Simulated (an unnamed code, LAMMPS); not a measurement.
# How settings change the result for amorphous poly(vinyl chloride) (as short chains C22Cl10H36) at 300 K (136 atoms), part 2 of 3

One fixed geometry of amorphous poly(vinyl chloride) (as short chains C22Cl10H36) at 300 K (136 atoms) is solved on a ladder of settings. A setting counts as converged where the r.m.s. difference of forces stays under 1 % of the r.m.s. force.

unnamed code; Kohn-Sham DFT, PBE+D3(BJ), PAW (set soft_2), plane waves.

The cell: 44 C, 20 Cl and 72 H. The network of contacts between molecules at the start is that of the classical potential that made the cell. The density was typed from a rule of thumb and may lie off the real one at this temperature. Only the Γ point is sampled, in a cell whose shortest periodic width is 12 Å.

So far. Step 4 (Functional revPBE+D3(BJ)): Forces differ from the reference by 63 meV/Å r.m.s., 7.3 % of their size; the pressure by +0.26 GPa and the gap by +0.084 eV.

## Step 5: Cutoff 200 eV

The basis is cut, and this run measures the price in accuracy. It goes from 420 to 200 eV.

This step: Kohn-Sham DFT, PBE+D3(BJ), PAW (set soft_2), plane waves (unnamed code).

Contents of input.yaml:

```yaml
crystal:
  lattice:
    - [11.63823, 0.0, 0.0]
    - [0.0, 11.63823, 0.0]
    - [0.0, 0.0, 11.63823]
  atoms:
    [... the 136 atom lines of step 3 ...]
kpoints:
  mp_grid: { grid: [1, 1, 1] }
hamiltonian:
  xc: pbe
  dispersion: d3bj
scf:
  occupations: { method: gaussian, width: 0.025 }
output:
  forces: true
  stress: true
  populations: true
  dos:
    method: { smearing: { sigma: 0.15 } }
    de: 0.1
    projected: { site_lists: { C: [C], Cl: [Cl], H: [H] } }
  eigenvalues: true
basis:
  ecutwfc: "200 eV"
```

The run is started by

```
$ dft run input.yaml --threads 4 --pin off --max-ram 8192MiB --backend cpu --events-out ev --progress --plain --runs-dir out
```

Numbers of over 12 decimals in the logs are rounded to 6 here.

The log of the run:

```text
Warning: basis.ecutwfc = 200 eV is below the records' recommended 420 eV, and the density's cutoff is lower with it unless basis.ecutrho_ratio is high enough to keep the records' density cutoff: compare with a run at a higher cutoff
[...]
Crystal: 136 atoms, lattice volume = 1576.380 Å³
Basis set: ecut = 200 eV, 10131 PW (Γ), exchange–correlation on 108×108×108 points (8 copies of the dense FFT grid, shifted against one another)
Bands: 330, of which v1, the nominal top of the filled ones, is band 194 counted from 1 (193 counted from 0)
Symmetry: 1 space group operations
[...]
k-points: 1
[...]
SCF iter   1: F=—  HF=-33715.518785 eV  |F-HF|=—  |Δ(HF+E_count)|=         —  Δρ=3.26e-2  dr2=7.90e0  ethr=1.77e-3  ⟨swp⟩=6.0  Hψ=1471  notcnv=0  defer=53
[...]
SCF iter   9: F=-33714.318290 eV  HF=-33714.318290 eV  |F-HF|=1.18e-8  |Δ(HF+E_count)|=   5.49e-8  Δρ=1.21e-6  dr2=3.28e-8  ethr=2.58e-11  ⟨swp⟩=15.0  Hψ=2168  notcnv=0
SCF 1 converged in 9 iterations: F = -33714.318290 eV  dr2 = 3.28e-8
[...]
SCF converged after 9 iterations
Free energy (F): -33714.318290 eV
[...]
Internal energy: -33714.318290 eV  (E = F + TS)
E sigma→0 (E₀):  -33714.318290 eV
Fermi energy:    2.423829 eV
[...]
--- Forces (eV/Å), atoms counted from 1 ---
  atom   1  C     -1.71592201    -0.16815568    -0.26946018
  atom   2  C      1.44396403     0.68780276     2.08486023
  atom   3  C      1.13034637     0.29895498    -0.56284856
  atom   4  Cl     0.44738363    -0.49716661    -0.02846037
  atom   5  C      0.34156672    -0.12580908     0.20419154
  atom   6  C     -0.82449562    -1.31342136     0.67080743
  atom   7  Cl     0.87504557    -1.48249844     0.81570209
  atom   8  C      0.28105951     2.52950075    -1.22459833
  atom   9  C      1.49722976     0.38309182     0.32523424
  atom  10  Cl    -2.44750325     1.17713265     0.21973763
  atom  11  C      2.48226914    -0.34061293     0.46989564
  atom  12  C     -2.78679276    -1.12226271    -0.54442862
  atom  13  Cl     0.90547276     0.19214290     1.58282876
  atom  14  C      1.66278544    -0.88730232     0.21693518
[...]
atom 135  H      1.35186223     0.02656031    -0.94788465
  atom 136  H      0.51632187    -1.04889936     0.49285220
  max |Σ_I F_I| component: 2.39e-4 eV/Å
--- Stress (GPa, compression-positive) ---
        4.836520      -0.720746      -0.106689
       -0.720746       6.781322      -0.787995
       -0.106689      -0.787995       5.115894
  P = ⅓ Tr σ = 5.5779 GPa (55.779 kbar)
--- Band table (eV) ---
[...]
--- Löwdin populations: 136 sites ---
  site symbol       q [e]
     0      C      4.4535
     1      C      4.2389
     2      C      4.0218
[...]
135      H      0.7958
  spilling = 0.009959 (of n_electrons = 388.000000)
```

Wall time 8.1 s (4 threads of Arm Neoverse V2, shared host); peak memory 0.78 GiB.

The program notes that the cutoff lies under the one recommended for these potentials.

Forces differ from the reference by 505 meV/Å r.m.s., 58 % of their size, far over a tolerance of 1 %; the energy by +654 meV/atom, the pressure by +3.9 GPa and the gap by -0.038 eV. The setting is coarser than the default on purpose.

## Step 6: Support functions low

With localised support functions most steps grow linearly with size, though the diagonalisation grows faster unless the density matrix is cut; this run measures error and cost at this size.

This step: Kohn-Sham DFT, PBE+D3(BJ), PAW (set soft_2), localised support functions (low) (unnamed code).

input.yaml, the sections that differ from step 5:

```yaml
scf:
  occupations: { method: gaussian, width: 0.025 }
  eigensolver: { kind: { support_functions: { accuracy: low } } }
  max_iter: 150
output:
  forces: true
  stress: true
  populations: true
  dos:
    method: { smearing: { sigma: 0.08 } }
    de: 0.1
    projected: { site_lists: { C: [C], Cl: [Cl], H: [H] } }
  eigenvalues: true
# crystal, kpoints, hamiltonian: as in step 5
# basis: removed
```

The log of the run:

```text
Warning: scf.eigensolver.kind.support_functions: disabling space-group detection — the functions' gradient is summed over unrotated k-points, so no spatial operation reduces the k-mesh or symmetrises the density; time reversal is kept, so that k and −k are solved as one point where they differ and the mesh holds both, and exact exchange and, on two spinor components, a DFT+U term hold to it where the run has them: [...]
settings of this run that can trade accuracy for cost: scf.eigensolver.kind.support_functions; scf.eigensolver.kind.support_functions.accuracy: low [...]
[...]
Crystal: 136 atoms, lattice volume = 1576.380 Å³
Basis set: ecut = 420 eV, 31031 PW (Γ), exchange–correlation on 160×160×160 points (8 copies of the dense FFT grid, shifted against one another)
Bands: 233, of which v1, the nominal top of the filled ones, is band 194 counted from 1 (193 counted from 0)
Symmetry: 1 space group operations
k-points: 1
[...]
SCF iter   1: F=—  HF=-33858.727898 eV  |F-HF|=—  |Δ(HF+E_count)|=         —  Δρ=1.12e-1  dr2=2.54e2  ethr=1.00e-1
[...]
SCF iter   9: F=—  HF=-33803.658436 eV  |F-HF|=—  |Δ(HF+E_count)|=   7.35e-3  Δρ=4.74e-5  dr2=6.49e-5  ethr=1.57e-7  κ⁻¹=1.0e-6(r=7)
SCF iter  10: F=-33803.663223 eV  HF=-33803.663219 eV  |F-HF|=4.64e-6  |Δ(HF+E_count)|=   4.78e-3  Δρ=1.58e-5  dr2=1.04e-5  ethr=1.67e-8
SCF 1 converged in 10 iterations: F = -33803.702787 eV  dr2 = 1.04e-5
[...]
output.dos: on the support functions the solved levels are converged up to 4.043 eV from the Fermi level, so that the curves end at 3.550 eV, below the run's highest bands: a larger scf.n_extra_bands or scf.max_iter (beside forces or a stress its default or more) can extend them
SCF converged after 10 iterations
Stability not checked: this state was not tested for a lower state beside it, because the mixer in use, unlike msr1, does not test its closes by its own steps (another_mixer; see scf.mixing.algorithm and scf.lower_state_search)
Free energy (F): -33803.702787 eV
[...]
Internal energy: -33803.702787 eV  (E = F + TS)
E sigma→0 (E₀):  -33803.702787 eV
Fermi energy:    2.312895 eV
[...]
Σ components = -33803.702787   (vs F -33803.702787, Δ=0.00e0)
--- Forces (eV/Å), atoms counted from 1 ---
  atom   1  C     -1.37202049    -1.22323959     0.65225662
  atom   2  C      1.62280958     0.47036966     0.52575088
  atom   3  C     -0.12280743     0.36831049    -0.20063339
  atom   4  Cl     0.15646075    -0.31416266    -0.24376106
[...]
atom 136  H      0.52194607    -1.13411379     0.51173515
  max |Σ_I F_I| component: 6.53e-3 eV/Å
--- Stress (GPa, compression-positive) ---
        1.928619      -0.459254      -0.282994
       -0.459240       1.623657      -0.861918
       -0.282996      -0.861926       1.444282
  P = ⅓ Tr σ = 1.6655 GPa (16.655 kbar)
--- Band table (eV) ---
[...]
--- Löwdin populations: 136 sites ---
  site symbol       q [e]
     0      C      4.4520
     1      C      4.2387
     2      C      4.0293
[...]
135      H      0.7952
  spilling = 0.010148 (of n_electrons = 388.000000)
[...]
```

Run time: 68 s. Hardware: 4 threads; peak memory 2 GiB; 4.4 min of CPU time.

The program notes that the band table was not solved further than the SCF left it and it switched symmetry off.

Keys that differ from the reference: support_functions.accuracy = "low" and scf.max_iter = 150.

Forces differ from the reference by 5.5 meV/Å r.m.s., 0.63 % of their size, within a tolerance of 1 %; the energy by -2.7 meV/atom. It took 68 s and 10 cycles; the reference's time can't be set against it, since the two runs asked for unlike analyses.

## Step 7: Dispersion D4

One dispersion term is swapped for another; the reference holds D3(BJ). Such a term doesn't depend on the density, so the levels stay.

This step: Kohn-Sham DFT, PBE+D4, PAW (set soft_2), plane waves (unnamed code).

Changes to input.yaml since step 6:

```diff
@@ -11,7 +11,5 @@
   xc: pbe
-  dispersion: d3bj
+  dispersion: d4
 scf:
   occupations: { method: gaussian, width: 0.025 }
-  eigensolver: { kind: { support_functions: { accuracy: low } } }
-  max_iter: 150
 output:
```

The log of the run:

```text
[...]
Crystal: 136 atoms, lattice volume = 1576.380 Å³
Basis set: ecut = 420 eV, 31031 PW (Γ), exchange–correlation on 160×160×160 points (8 copies of the dense FFT grid, shifted against one another)
Bands: 330, of which v1, the nominal top of the filled ones, is band 194 counted from 1 (193 counted from 0)
Symmetry: 1 space group operations
[...]
k-points: 1
[...]
SCF iter   1: F=—  HF=-33802.939967 eV  |F-HF|=—  |Δ(HF+E_count)|=         —  Δρ=3.48e-3  dr2=3.06e-1  ethr=1.77e-3  ⟨swp⟩=6.0  Hψ=1491  notcnv=0  defer=40
[...]
SCF iter   7: F=—  HF=-33802.894026 eV  |F-HF|=—  |Δ(HF+E_count)|=   1.72e-4  Δρ=6.51e-6  dr2=7.27e-7  ethr=2.65e-9  ⟨swp⟩=2.0  Hψ=508  notcnv=0  defer=131
SCF iter   8: F=-33802.894026 eV  HF=-33802.894026 eV  |F-HF|=3.86e-9  |Δ(HF+E_count)|=   5.45e-7  Δρ=2.02e-6  dr2=8.28e-8  ethr=2.58e-11  ⟨swp⟩=15.0  Hψ=2024  notcnv=0
SCF 1 converged in 8 iterations: F = -33802.894026 eV  dr2 = 8.28e-8
[...]
SCF converged after 8 iterations
Free energy (F): -33802.894026 eV
[...]
Internal energy: -33802.894026 eV  (E = F + TS)
E sigma→0 (E₀):  -33802.894026 eV
Fermi energy:    2.313425 eV
[...]
Σ components = -33802.894026   (vs F -33802.894026, Δ=0.00e0)
--- Forces (eV/Å), atoms counted from 1 ---
  atom   1  C     -1.36777664    -1.23330499     0.65907017
  atom   2  C      1.62713987     0.46447921     0.51093956
  atom   3  C     -0.12648606     0.36151217    -0.19084713
  atom   4  Cl     0.15735483    -0.31403040    -0.24705055
[...]
atom 136  H      0.52258269    -1.14915313     0.51503110
  max |Σ_I F_I| component: 3.08e-4 eV/Å
--- Stress (GPa, compression-positive) ---
        2.030420      -0.455505      -0.283360
       -0.455505       1.707376      -0.862008
       -0.283360      -0.862007       1.546566
  P = ⅓ Tr σ = 1.7615 GPa (17.615 kbar)
--- Band table (eV) ---
[...]
--- Löwdin populations: 136 sites ---
  site symbol       q [e]
     0      C      4.4521
     1      C      4.2389
     2      C      4.0294
[...]
135      H      0.7952
  spilling = 0.010146 (of n_electrons = 388.000000)
```

The job ended after 19 s (4 threads; peak memory 1.8 GiB; 72 s of CPU time).

Forces differ from the reference by 2.8 meV/Å r.m.s., 0.33 % of their size; the pressure by +0.081 GPa.

## Step 8: Functional PBEsol+D3(BJ)

PBEsol restores the gradient expansion of exchange for slowly varying densities and usually gives shorter bonds in solids than PBE. Besides, the parameters of the dispersion term change with the functional.

This step: Kohn-Sham DFT, PBEsol+D3(BJ), PAW (set soft_2), plane waves (unnamed code).

Changes to input.yaml since step 7:

```diff
@@ -10,4 +10,4 @@
 hamiltonian:
-  xc: pbe
-  dispersion: d4
+  xc: pbesol
+  dispersion: d3bj
 scf:
@@ -17,3 +17,3 @@
   stress: true
-  populations: true
+  populations: intrinsic
   dos:
```

The log of the run:

```text
[...]
Crystal: 136 atoms, lattice volume = 1576.380 Å³
Basis set: ecut = 420 eV, 31031 PW (Γ), exchange–correlation on 160×160×160 points (8 copies of the dense FFT grid, shifted against one another)
Bands: 330, of which v1, the nominal top of the filled ones, is band 194 counted from 1 (193 counted from 0)
Symmetry: 1 space group operations
[...]
k-points: 1
[...]
SCF iter   1: F=—  HF=-33224.056891 eV  |F-HF|=—  |Δ(HF+E_count)|=         —  Δρ=4.74e-3  dr2=4.41e-1  ethr=1.77e-3  ⟨swp⟩=6.0  Hψ=1490  notcnv=0  defer=44
[...]
SCF iter   8: F=—  HF=-33224.002548 eV  |F-HF|=—  |Δ(HF+E_count)|=   1.61e-6  Δρ=2.29e-6  dr2=1.27e-7  ethr=3.28e-10  ⟨swp⟩=2.0  Hψ=387  notcnv=0  defer=131
SCF iter   9: F=-33224.002548 eV  HF=-33224.002548 eV  |F-HF|=6.16e-9  |Δ(HF+E_count)|=   1.59e-7  Δρ=9.84e-7  dr2=2.08e-8  ethr=2.58e-11  ⟨swp⟩=14.0  Hψ=2077  notcnv=0
SCF 1 converged in 9 iterations: F = -33224.002548 eV  dr2 = 2.08e-8
[...]
SCF converged after 9 iterations
Free energy (F): -33224.002548 eV
[...]
Internal energy: -33224.002548 eV  (E = F + TS)
E sigma→0 (E₀):  -33224.002548 eV
Fermi energy:    2.265545 eV
[...]
Σ components = -33224.002548   (vs F -33224.002548, Δ=0.00e0)
--- Forces (eV/Å), atoms counted from 1 ---
  atom   1  C     -1.30129524    -1.40585346     0.77893128
  atom   2  C      1.62746386     0.40394271     0.21252122
  atom   3  C     -0.26788440     0.26973464     0.03281444
  atom   4  Cl    -0.02836010    -0.22599452    -0.36225455
[...]
atom 136  H      0.49954346    -1.28186319     0.51240373
  max |Σ_I F_I| component: 1.49e-4 eV/Å
--- Stress (GPa, compression-positive) ---
        1.364369      -0.336068      -0.306961
       -0.336068       0.543792      -0.825995
       -0.306961      -0.825995       0.771181
  P = ⅓ Tr σ = 0.8931 GPa (8.931 kbar)
--- Band table (eV) ---
[...]
--- intrinsic populations: 136 sites ---
  site symbol       q [e]
     0      C      4.5312
     1      C      4.2998
     2      C      4.0809
[...]
135      H      0.8048
  spilling = -0.000000 (of n_electrons = 388.000000)
```

Wall time 18 s (4 threads); peak memory 1.8 GiB; 67 s of CPU time.

Forces differ from the reference by 136 meV/Å r.m.s., 16 % of their size; the pressure by -0.79 GPa and the gap by -0.070 eV.

## Step 9: JTH PAW set (930 eV)

Another set of potentials is tried, to see how much of the result hangs on them. Both sets freeze the same number of core electrons. Besides, the cutoff goes from 420 to 930 eV.

This step: Kohn-Sham DFT, PBE+D3(BJ), PAW (jth set), plane waves (unnamed code).

input.yaml, the sections that differ from step 8:

```yaml
hamiltonian:
  xc: pbe
  dispersion: d3bj
  pseudopotentials: { kind: paw, source: jth }
output:
  forces: true
  stress: true
  populations: true
  dos:
    method: { smearing: { sigma: 0.1 } }
    de: 0.1
    projected: { site_lists: { C: [C], Cl: [Cl], H: [H] } }
  eigenvalues: true
# crystal, kpoints, scf: as in step 8
```

The log of the run:

```text
Warning: <dir> the checks of this C dataset prove no rule for summing its radial tables, as where they were carried onto another mesh than they were made on, and Gregory's rule is taken, under which a leading mesh point left out moves its sums only by what lay on the interval it spanned. [...]
Warning: <dir> the checks of this Cl dataset prove no rule for summing its radial tables, as where they were carried onto another mesh than they were made on, and Gregory's rule is taken, under which a leading mesh point left out moves its sums only by what lay on the interval it spanned. [...]
Warning: <dir> the checks of this H dataset prove no rule for summing its radial tables, as where they were carried onto another mesh than they were made on, and Gregory's rule is taken, under which a leading mesh point left out moves its sums only by what lay on the interval it spanned. [...]
[...]
Crystal: 136 atoms, lattice volume = 1576.380 Å³
Basis set: ecut = 930 eV, 101505 PW (Γ), exchange–correlation on 360×360×360 points (8 copies of the dense FFT grid, shifted against one another)
Bands: 330, of which v1, the nominal top of the filled ones, is band 194 counted from 1 (193 counted from 0)
Symmetry: 1 space group operations
[...]
k-points: 1
[...]
SCF iter   1: F=—  HF=-33913.520468 eV  |F-HF|=—  |Δ(HF+E_count)|=         —  Δρ=1.23e-1  dr2=3.50e2  ethr=3.10e-3  ⟨swp⟩=11.0  Hψ=2649  notcnv=0  defer=44
[...]
SCF iter  11: F=—  HF=-33800.614033 eV  |F-HF|=—  |Δ(HF+E_count)|=   1.70e-7  Δρ=2.25e-6  dr2=1.07e-7  ethr=1.96e-10  ⟨swp⟩=2.0  Hψ=392  notcnv=0  defer=132
SCF iter  12: F=-33800.614033 eV  HF=-33800.614033 eV  |F-HF|=2.70e-9  |Δ(HF+E_count)|=   1.74e-8  Δρ=5.79e-7  dr2=6.60e-9  ethr=2.58e-11  ⟨swp⟩=46.0  Hψ=4003  notcnv=0
SCF 1 converged in 12 iterations: F = -33800.614033 eV  dr2 = 6.60e-9
[...]
SCF converged after 12 iterations
Free energy (F): -33800.614033 eV
[...]
Internal energy: -33800.614033 eV  (E = F + TS)
E sigma→0 (E₀):  -33800.614033 eV
Fermi energy:    2.343281 eV
[...]
Σ components = -33800.614033   (vs F -33800.614033, Δ=0.00e0)
--- Forces (eV/Å), atoms counted from 1 ---
  atom   1  C     -1.35801455    -1.24013805     0.66819907
  atom   2  C      1.62179445     0.46212063     0.49112023
  atom   3  C     -0.14254397     0.36345812    -0.18452048
  atom   4  Cl     0.15307349    -0.31270051    -0.24674080
[...]
atom 136  H      0.52074027    -1.14919100     0.51525388
  max |Σ_I F_I| component: 9.03e-5 eV/Å
--- Stress (GPa, compression-positive) ---
        1.924127      -0.451016      -0.288590
       -0.451016       1.561171      -0.862483
       -0.288590      -0.862483       1.418000
  P = ⅓ Tr σ = 1.6344 GPa (16.344 kbar)
--- Band table (eV) ---
[...]
--- Löwdin populations: 136 sites ---
  site symbol       q [e]
     0      C      4.4431
     1      C      4.2333
     2      C      4.0332
[...]
135      H      0.7973
  spilling = 0.010379 (of n_electrons = 388.000000)
```

Run time: 1.7 min. Hardware: 4 threads; peak memory 6.5 GiB; 6.8 min of CPU time.

The program notes that it cut back its work space to fit the memory limit. Further notices: radial quadrature taken.

Keys that differ from the reference: hamiltonian.pseudopotentials.kind = "paw" and hamiltonian.pseudopotentials.source = "jth".

Forces differ from the reference by 8.3 meV/Å r.m.s., 0.96 % of their size; the pressure by -0.046 GPa and the gap by -0.0058 eV. It took 1.7 min and 12 cycles; the reference's time can't be set against it, since the two runs asked for unlike analyses.

## Step 10: A changed input

The input is spoilt on purpose; the run shows how that looks.

This step: Kohn-Sham DFT, PBE+D3(BJ), PAW (set soft_2), localised support functions (low), truncated density matrix (unnamed code).

input.yaml, the sections that differ from step 9:

```yaml
hamiltonian:
  xc: pbe
  dispersion: d3bj
scf:
  occupations: { method: gaussian, width: 0.025 }
  eigensolver:
    kind:
      support_functions: { accuracy: low, density_matrix: { truncated: {} } }
  max_iter: 100
output:
  forces: true
  eigenvalues: true
  populations: true
# crystal, kpoints: as in step 9
```

The log of the run:

```text
Error: 2 input errors — fix all and re-run
  1. scf.eigensolver.kind.support_functions.density_matrix.truncated with output.eigenvalues: true / output.band_residual_tolerance — output.eigenvalues: true solves for levels over bands that are not computed with a truncated density matrix; leave output.eigenvalues out, or use density_matrix: full
  2. scf.eigensolver.kind.support_functions.density_matrix.truncated with output.populations / output.dos.projected / output.hubbard — populations and occupation matrices are of bands that are not computed with a truncated density matrix; use density_matrix: full
```

The job ended after 0.03 s (4 threads; peak memory 0.032 GiB).

The run ended with an error.

The program's message: “Error: 2 input errors — fix all and re-run”

The fault in the input: levels asked of a truncated density matrix (support_functions.accuracy = "low" and support_functions.density_matrix.truncated = {}). The fix is to ask for no levels or populations, or keep the full density matrix.

[end of part 2 of 3]

[Logs are printed without paths, hosts, clocks, repeated set-up lines and the standing remarks that a program may print on its own settings, such as how far it seeks lower states.]

[Hosts, paths, dates, database ids (printed as entryN), source tags and the programs' standing remarks are cut or masked in the printed files.]
